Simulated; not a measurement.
# B on Hf(0001): change of the work function, part 2 of 2

How does B on the fcc site change the work function of Hf(0001) as the layer fills?

Plane-wave DFT, PBE, built-in PAW.

So far, work function, upper face (eV): step 2 (the clean slab) 4.33; step 3 (37 atoms, coverage 0.111 ML, cell 3x3) 4.61.

## 4. The covered slab, k-mesh 6×6×1, coverage 0.25 ML

System of this step: B/Hf(0001). The cell holds 17 atoms: 16 Hf and 1 B. Its edges and angles: a = 6.400 Å, b = 6.400 Å, c = 27.475 Å, α = 90.0°, β = 90.0°, γ = 60.0°. Vacuum lies along c.

Another coverage, to see how the dipoles act on each other as their distance changes.

input.yaml

```yaml
crystal:
  lattice:
    - [6.4, 0.0, 0.0]
    - [3.2, 5.5425625842, 0.0]
    - [0.0, 0.0, 27.4746097439]
  atoms:
    - { symbol: Hf, position: [0.3333333333, 0.3333333333, 0.3275751715] }
    - { symbol: Hf, position: [0.0, 0.0, 0.4197038687] }
    - { symbol: Hf, position: [0.3333333333, 0.3333333333, 0.5157783203] }
    - { symbol: Hf, position: [0.0, 0.0, 0.6023822176] }
    - { symbol: Hf, position: [0.3333333333, 0.8333333333, 0.3275751715] }
    - { symbol: Hf, position: [0.0, 0.5, 0.4197038687] }
    - { symbol: Hf, position: [0.3333333333, 0.8333333333, 0.5157783203] }
    - { symbol: Hf, position: [0.0, 0.5, 0.6023822176] }
    - { symbol: Hf, position: [0.8333333333, 0.3333333333, 0.3275751715] }
    - { symbol: Hf, position: [0.5, 0.0, 0.4197038687] }
    - { symbol: Hf, position: [0.8333333333, 0.3333333333, 0.5157783203] }
    - { symbol: Hf, position: [0.5, 0.0, 0.6023822176] }
    - { symbol: Hf, position: [0.8333333333, 0.8333333333, 0.3275751715] }
    - { symbol: Hf, position: [0.5, 0.5, 0.4197038687] }
    - { symbol: Hf, position: [0.8333333333, 0.8333333333, 0.5157783203] }
    - { symbol: Hf, position: [0.5, 0.5, 0.6023822176] }
    - { symbol: B, position: [0.1666666667, 0.1666666667, 0.6724248285] }
kpoints:
  mp_grid: { grid: [6, 6, 1] }
hamiltonian:
  xc: pbe
scf:
  occupations: { method: fermi_dirac, width: 0.1 }
  convergence: { dr2_threshold: 1.0e-08 }
efield:
  axis: 3
  dipole_correction: true
  ramp_position: 0.97
  ramp_width: 0.06
relax:
  f_tol: 0.02
  max_steps: 60
  constraints: [{ sites: [0, 1, 4, 5, 8, 9, 12, 13] }]
output:
  dos: { projected: true, e_range: [-8, 4] }
  write_potential: true
  write_density: true
  volumetric_format: npy
  elf: true
```

Launch:

```sh
$ dft run input.yaml --threads 4 --pin off --max-ram 16384MiB --backend cpu --events-out ev --progress --plain --runs-dir out
```

Elapsed: 8.5 min, on 4 threads of Arm Neoverse V1, shared host; peak memory 5.4 GiB; 34 min of CPU time.

Relaxation path:

```
step  energy less that of the first step (eV)  largest force component (eV/Å)
   1                                   0.0000                          2.6785
   2                                  -0.7542                          1.9301
   3                                  -0.9705                          1.4626
   4                                  -1.1200                          0.4408
   5                                  -1.1406                          0.1352
   6                                  -1.1468                          0.0110
```

The run keeps the 6 symmetry operations that it works with, so distortions that break them were not tested.

The atoms that moved most (Å):

```
atom      dx      dy      dz  length
 B17   0.000   0.000  -0.621   0.621
Hf16   0.000   0.000   0.144   0.144
Hf15   0.000   0.000  -0.086   0.086
 Hf7   0.000  -0.043   0.011   0.045
Hf11  -0.037   0.022   0.011   0.045
 Hf3   0.037   0.022   0.011   0.045
 Hf8   0.000   0.026   0.033   0.042
Hf12   0.023  -0.013   0.033   0.042
```

Final coordinates:

```
Hf B
1.0
     6.40000    0.00000    0.00000
     3.20000    5.54256    0.00000
     0.00000    0.00000   27.47461
Hf B
16 1
Direct
  0.33333 0.33333 0.32758
  0.00000 0.00000 0.41970
  0.33723 0.33723 0.51617
  0.99765 0.99765 0.60360
  0.33333 0.83333 0.32758
  0.00000 0.50000 0.41970
  0.33723 0.82554 0.51617
  0.99765 0.50471 0.60360
  0.83333 0.33333 0.32758
  0.50000 0.00000 0.41970
  0.82554 0.33723 0.51617
  0.50471 0.99765 0.60360
  0.83333 0.83333 0.32758
  0.50000 0.50000 0.41970
  0.83333 0.83333 0.51264
  0.50000 0.50000 0.60764
  0.16667 0.16667 0.64984
```

Numbers from this step:

```yaml
energy_at_zero_smearing: -251688.7160 eV
work_function_upper_face: 4.966 eV
work_function_lower_face: 4.371 eV
dipole_along_the_normal: -0.1165 e·Å
step_between_the_vacuum_levels: 0.5944 eV
```

The density of states has structure finer than the step of the table below, so its rows give means over 0.5 eV, whole bins alone (the curve runs from -8 to 1.98 eV). Peaks (eV: height): -1.56: 38.3, -1.50: 45.1, -1.32: 48.7, -1.11: 50.6, -0.09: 47.9, 1.11: 47.4, 1.80: 67.9.

Table of density of states by energy, zero at the Fermi level; means over each step:

energy (eV), density of states (states/eV a cell) and a bar:
```
     -7.5        0.0 
     -7.0        0.6 #
     -6.5        1.8 ##
     -6.0        3.1 ####
     -5.5        2.0 ##
     -5.0        3.0 ####
     -4.5        3.0 ####
     -4.0        5.3 ######
     -3.5        6.2 #######
     -3.0       11.9 ##############
     -2.5       13.2 ################
     -2.0       12.3 ###############
     -1.5       17.2 ####################
     -1.0       22.6 ###########################
     -0.5       18.3 ######################
      0.0       22.6 ###########################
      0.5       25.2 ##############################
      1.0       25.0 ##############################
      1.5       19.1 #######################
```

Projected DOS per atom over height of the atomic layer and energy from the Fermi level. Layers: Hf4 Hf4 Hf4 Hf4 B from below.

Ten even steps from '0' (0.00 states/eV) to '9' (1.91 states/eV), each cell a mean:
```
56661
56761
97651
96673
95464
64477
78976
54443
23321
45532
33331
23321
22220
11000
11100
00101
01000
00014
00012
00000
00000
00000
```
Columns: height of the atomic layer (Å) from 9 to 17.9 (not evenly spaced); rows upwards: energy from the Fermi level (eV) from -7.96 to 1.95.

Electrostatic potential energy in the ca plane at fractional y = 0.000, with atoms of Hf within 0.2 Å of it. With pseudopotentials it is smooth inside the atoms' cores, unlike the true potential.

Ten even steps from '0' (-36 eV) to '9' (9 eV), each cell a mean:
```
99974000158999998730001589999999999999999999
88886311478888888862114789999999999999999999
67888766788876678886567899999999999999999999
57899888898865568888888999999999999999999999
57899888898865568888888999999999999999999999
67888656788876678886557899999999999999999999
88886211478888888862013789999999999999999999
99974000158999998730001589999999999999999999
99973010058999999730100589999999999999999999
89885100268998898751002689999999999999999999
78887534678887788875446899999999999999999999
67888877889876678888788889999999999999999999
56899888899875568898888889999999999999999999
67888877889876678888778889999999999999999999
78887533578887788875346899999999999999999999
89885100268998898741002689999999999999999999
99973010058999999730100589999999999999999999
```
Columns run along c (16.0 Å, from fractional 0.34 to 0.92 of the cell; values clipped at the 3rd and 97th percentile), rows up along a (6.4 Å). Atoms in or near the plane, at fractional coordinates: Hf at (0.42, 0.00), Hf at (0.60, 0.00), Hf at (0.42, 0.50), Hf at (0.60, 0.50).

ELF in the ca plane at fractional y = 0.000, with atoms of Hf within 0.2 Å of it. It is the smooth field of the valence electrons, not physical close to the nuclei.

Values, 9 rows by 16 columns, each cell a mean:
```
0.49 0.34 0.76 0.32 0.43 0.51 0.33 0.76 0.33 0.07 0.03 0.00 0.00 0.00 0.00 0.00
0.21 0.30 0.24 0.29 0.19 0.20 0.26 0.24 0.26 0.20 0.03 0.00 0.00 0.00 0.00 0.00
0.20 0.35 0.22 0.33 0.20 0.21 0.30 0.22 0.32 0.24 0.04 0.00 0.00 0.00 0.00 0.00
0.40 0.29 0.66 0.28 0.34 0.40 0.29 0.67 0.27 0.08 0.03 0.00 0.00 0.00 0.00 0.00
0.64 0.42 0.83 0.40 0.59 0.71 0.40 0.83 0.40 0.18 0.08 0.01 0.00 0.00 0.00 0.00
0.30 0.26 0.48 0.25 0.27 0.29 0.26 0.44 0.41 0.63 0.26 0.03 0.00 0.00 0.00 0.00
0.20 0.38 0.23 0.38 0.18 0.20 0.30 0.29 0.75 0.79 0.36 0.04 0.00 0.00 0.00 0.00
0.24 0.26 0.34 0.25 0.21 0.23 0.25 0.32 0.48 0.70 0.30 0.04 0.00 0.00 0.00 0.00
0.59 0.40 0.81 0.37 0.55 0.66 0.38 0.81 0.38 0.27 0.12 0.01 0.00 0.00 0.00 0.00
```
Columns run along c (16.0 Å, from fractional 0.34 to 0.92 of the cell), rows up along a (6.4 Å). Atoms in or near the plane, at fractional coordinates: Hf at (0.42, 0.00), Hf at (0.60, 0.00), Hf at (0.42, 0.50), Hf at (0.60, 0.50).

Valence density in the ca plane at fractional y = 0.000, with atoms of Hf within 0.2 Å of it. It is the smooth field of the valence electrons, not physical close to the nuclei.

Ten steps, logarithmic in the rise over the least value, from '0' (0 e/Å³) to '9' (30 e/Å³), each cell a mean:
```
11113798621111111147996200000000000000000000
11112466411111111125663100000000000000000000
11111122110111111112221000000000000000000000
21111111100122211111110000000000000000000000
21111111100122211111110000000000000000000000
11111122110111111112221000000000000000000000
11112466411111111125664100000000000000000000
11114798621111111147996200000000000000000000
11114899731111111148996300000000000000000000
11113687521011111136774210000000000000000000
11111344210011111113432110000000000000000000
21111111100012211111111111000000000000000000
21111111000112211001111111000000000000000000
21111111100012211111111111000000000000000000
11111344210011111113442110000000000000000000
11113687521011111136875200000000000000000000
11114899731111111148996300000000000000000000
```
Columns run along c (16.0 Å, from fractional 0.34 to 0.92 of the cell), rows up along a (6.4 Å). Atoms in or near the plane, at fractional coordinates: Hf at (0.42, 0.00), Hf at (0.60, 0.00), Hf at (0.42, 0.50), Hf at (0.60, 0.50).

The relaxation took 6 steps and lowered the energy by 1.1 eV; the largest force on the free atoms ends at 0.011 eV/Å.

By hand: a sheet of dipoles makes a step −p/(ε₀A) in the electron's potential. With e/ε₀ = 180.95 V·Å, p = -0.1165 e·Å and A = 35.47 Å², that is −180.95 × (-0.1165) / 35.47 = +0.594 eV, and the two vacuum levels of the run differ by +0.594 eV.

The covered face has 4.97 eV, +0.63 eV against the clean one; the bare back face has moved by -0.01 eV, a measure of how thin the slab is.

## 5. The covered slab, k-mesh 6×6×1, coverage 0.5 ML

System of this step: B/Hf(0001). The cell holds 18 atoms: 16 Hf and 2 B. Cell: a = 6.400 Å, b = 6.400 Å, c = 27.475 Å, α = 90.0°, β = 90.0°, γ = 60.0°. Vacuum lies along c.

Changes to input.yaml since step 4:

```diff
@@ -23,2 +23,3 @@
     - { symbol: B, position: [0.1666666667, 0.1666666667, 0.6724248285] }
+    - { symbol: B, position: [0.6666666667, 0.1666666667, 0.6724248285] }
 kpoints:
```

Run time: 17 min. Hardware: 4 threads; peak memory 6.4 GiB; 64 min of CPU time.

The steps of the relaxation:

```
step  energy less that of the first step (eV)  largest force component (eV/Å)
   1                                   0.0000                          2.2410
   2                                  -1.4457                          1.3600
   3                                  -1.7962                          0.4060
   4                                  -1.8925                          0.1424
   5                                  -1.9149                          0.0793
   6                                  -1.9182                          0.0300
   7                                  -1.9184                          0.0042
```

Forces are held to the 4 operations that the run works with; a distortion that breaks them can't arise in this run.

The atoms that moved most (Å):

```
atom     dx      dy      dz  length
 B18  0.000  -0.189  -0.543   0.575
 B17  0.000  -0.189  -0.543   0.575
 Hf8  0.000   0.005   0.195   0.195
Hf16  0.000   0.005   0.195   0.195
Hf15  0.000  -0.020  -0.088   0.090
 Hf7  0.000  -0.020  -0.088   0.090
 Hf3  0.000   0.062   0.012   0.063
Hf11  0.000   0.062   0.012   0.063
```

Final coordinates:

```cif
data_structure
_symmetry_space_group_name_H-M 'P 1'
_symmetry_Int_Tables_number 1
_cell_length_a 6.4000
_cell_length_b 6.4000
_cell_length_c 27.4746
_cell_angle_alpha 90.000
_cell_angle_beta 90.000
_cell_angle_gamma 60.000
_cell_volume 974.59
loop_
_atom_site_label
_atom_site_type_symbol
_atom_site_fract_x
_atom_site_fract_y
_atom_site_fract_z
_atom_site_occupancy
Hf1 Hf 0.33333 0.33333 0.32758 1
Hf2 Hf 0.00000 0.00000 0.41970 1
Hf3 Hf 0.32775 0.34450 0.51621 1
Hf4 Hf 0.00456 0.99087 0.60279 1
Hf5 Hf 0.33333 0.83333 0.32758 1
Hf6 Hf 0.00000 0.50000 0.41970 1
Hf7 Hf 0.33513 0.82974 0.51257 1
Hf8 Hf 0.99954 0.50092 0.60949 1
Hf9 Hf 0.83333 0.33333 0.32758 1
Hf10 Hf 0.50000 0.00000 0.41970 1
Hf11 Hf 0.82775 0.34450 0.51621 1
Hf12 Hf 0.50456 0.99087 0.60279 1
Hf13 Hf 0.83333 0.83333 0.32758 1
Hf14 Hf 0.50000 0.50000 0.41970 1
Hf15 Hf 0.83513 0.82974 0.51257 1
Hf16 Hf 0.49954 0.50092 0.60949 1
B17 B 0.18370 0.13261 0.65265 1
B18 B 0.68370 0.13261 0.65265 1
```

The relaxation took 7 steps and lowered the energy by 1.9 eV; the largest force on the free atoms ends at 0.0042 eV/Å.

The covered face has 5.07 eV, +0.74 eV against the clean one; the bare back face has moved by -0.02 eV, a measure of how thin the slab is.

## 6. Adsorbate added, k-mesh 12×12×1, coverage 1 ML

System of this step: B/Hf(0001). The cell holds 5 atoms: 4 Hf and 1 B. Its edges and angles: a = 3.200 Å, b = 3.200 Å, c = 27.475 Å, α = 90.0°, β = 90.0°, γ = 60.0°. Vacuum lies along c.

input.yaml, the sections that differ from step 5:

```yaml
crystal:
  lattice:
    - [3.2, 0.0, 0.0]
    - [1.6, 2.7712812921, 0.0]
    - [0.0, 0.0, 27.4746097439]
  atoms:
    - { symbol: Hf, position: [0.6666666667, 0.6666666667, 0.3275751715] }
    - { symbol: Hf, position: [0.0, 0.0, 0.4197038687] }
    - { symbol: Hf, position: [0.6666666667, 0.6666666667, 0.5157783203] }
    - { symbol: Hf, position: [0.0, 0.0, 0.6023822176] }
    - { symbol: B, position: [0.3333333333, 0.3333333333, 0.6724248285] }
kpoints:
  mp_grid: { grid: [12, 12, 1] }
relax:
  f_tol: 0.02
  max_steps: 60
  constraints: [{ sites: [0, 1] }]
output:
  write_potential: true
  write_density: true
  volumetric_format: npy
# hamiltonian, scf, efield: as in step 5
```

Run time: 32 s. Hardware: 4 threads; peak memory 0.77 GiB; 2.1 min of CPU time.

Relaxation path:

```
step  energy less that of the first step (eV)  largest force component (eV/Å)
   1                                   0.0000                          2.3236
   2                                  -0.4854                          0.4292
   3                                  -0.5011                          0.1342
   4                                  -0.5028                          0.0144
```

The run keeps the 6 symmetry operations that it works with, so distortions that break them were not tested.

The atoms that moved most (Å):

```
atom     dx     dy      dz  length
  B5  0.000  0.000  -0.254   0.254
 Hf4  0.000  0.000   0.166   0.166
 Hf3  0.000  0.000  -0.081   0.081
```

The relaxed structure:

```
Hf B
1.0
     3.20000    0.00000    0.00000
     1.60000    2.77128    0.00000
     0.00000    0.00000   27.47461
Hf B
4 1
Direct
  0.66667 0.66667 0.32758
  0.00000 0.00000 0.41970
  0.66667 0.66667 0.51282
  0.00000 0.00000 0.60841
  0.33333 0.33333 0.66318
```

Running mean over 2.5312 Å of the planar mean; the ramp of the sawtooth is left out. Electron's electrostatic potential energy less the Fermi level against z:

z (Å), electron's electrostatic potential energy less the Fermi level (eV) and a bar from the least value:
```
        4       4.34 ###########################
        5       4.32 ###########################
        6       4.09 ###########################
        7       2.29 #######################
        8      -4.06 #########
        9      -7.41 ##
       10      -7.28 ##
       11      -7.24 ##
       12      -7.23 ###
       13      -7.13 ###
       14      -7.21 ###
       15      -6.73 ####
       16      -6.76 ####
       17      -8.40 
       18      -4.95 #######
       19       0.74 ####################
       20       4.80 ############################
       21       5.54 ##############################
       22       5.59 ##############################
       23       5.59 ##############################
       24       5.59 ##############################
```

The relaxation took 4 steps and lowered the energy by 0.50 eV; the largest force on the free atoms ends at 0.014 eV/Å.

The covered face has 5.59 eV, +1.26 eV against the clean one; the bare back face has moved by -0.04 eV, a measure of how thin the slab is.

## 7. Work function against coverage

This step: plane-wave DFT, PBE, built-in PAW; work function against coverage.

The runs are now put side by side.

Numbers from this step:

| Item | Value |
| --- | --- |
| work function of the clean face | 4.332 eV |
| largest change of the work function | 1.255 eV |

The work function of the covered face by coverage:

```
coverage (adsorbates/nm²)  work function of the covered face (eV)
                     0.00                                    4.33
                     1.25                                    4.61
                     2.82                                    4.97
                     5.64                                    5.07
                    11.28                                    5.59
```

The dipole per adsorbate comes from the change of the cell's dipole. Coverage, by row:

```
coverage (1/nm²)  coverage (ML)  work function (eV)  change (eV)  dipole per adsorbate, positive end outwards (debye)  mean height of the added atoms over the highest substrate atom (Å)
           1.253         0.1111               4.606       0.2741                                               -0.589                                                               1.196
           2.819           0.25               4.966       0.6336                                               -0.605                                                               1.159
           5.638            0.5               5.073       0.7411                                               -0.357                                                               1.186
           11.28              1               5.588        1.255                                               -0.304                                                               1.505
```

## 8. Results

```
work function of the clean face                        : 4.33 eV
work function at 0.11 ML                               : 4.61 eV
work function at 0.25 ML                               : 4.97 eV
work function at 0.5 ML                                : 5.07 eV
work function at 1 ML                                  : 5.59 eV
dipole per adsorbate at 0.11 ML, positive end outwards : -0.59 D
```

**Reading.** B raises the work function of Hf(0001) at the lowest coverage, by 0.27 eV: the adsorbate layer has its negative end outwards. The dipole per adsorbate falls from 0.59 to 0.30 D as the layer fills. Neighbouring dipoles depolarise each other, and heights and bonding change with coverage too. The slab has 4 layers, at the tabulated experimental lattice constant, one starting site was run, and quantum-size effects of a slab this thin can reach one or two tenths of an eV.

[Logs are printed without paths, hosts, clocks, repeated set-up lines and the standing remarks that a program may print on its own settings, such as how far it seeks lower states.]

[Hosts, paths, dates, database ids (printed as entryN), source tags and the programs' standing remarks are cut or masked in the printed files.]

[Maps of the electrostatic potential energy from the program leave out the sawtooth potential of an applied field or a dipole correction, so their vacuum need not be flat; planar profiles and work functions include it.]

[The density of states shown here was stored with 400 of the rows of the run's finer table, so its peaks can read low, often by over a quarter, or be missed, and its means over a window can be off by a tenth or more.]
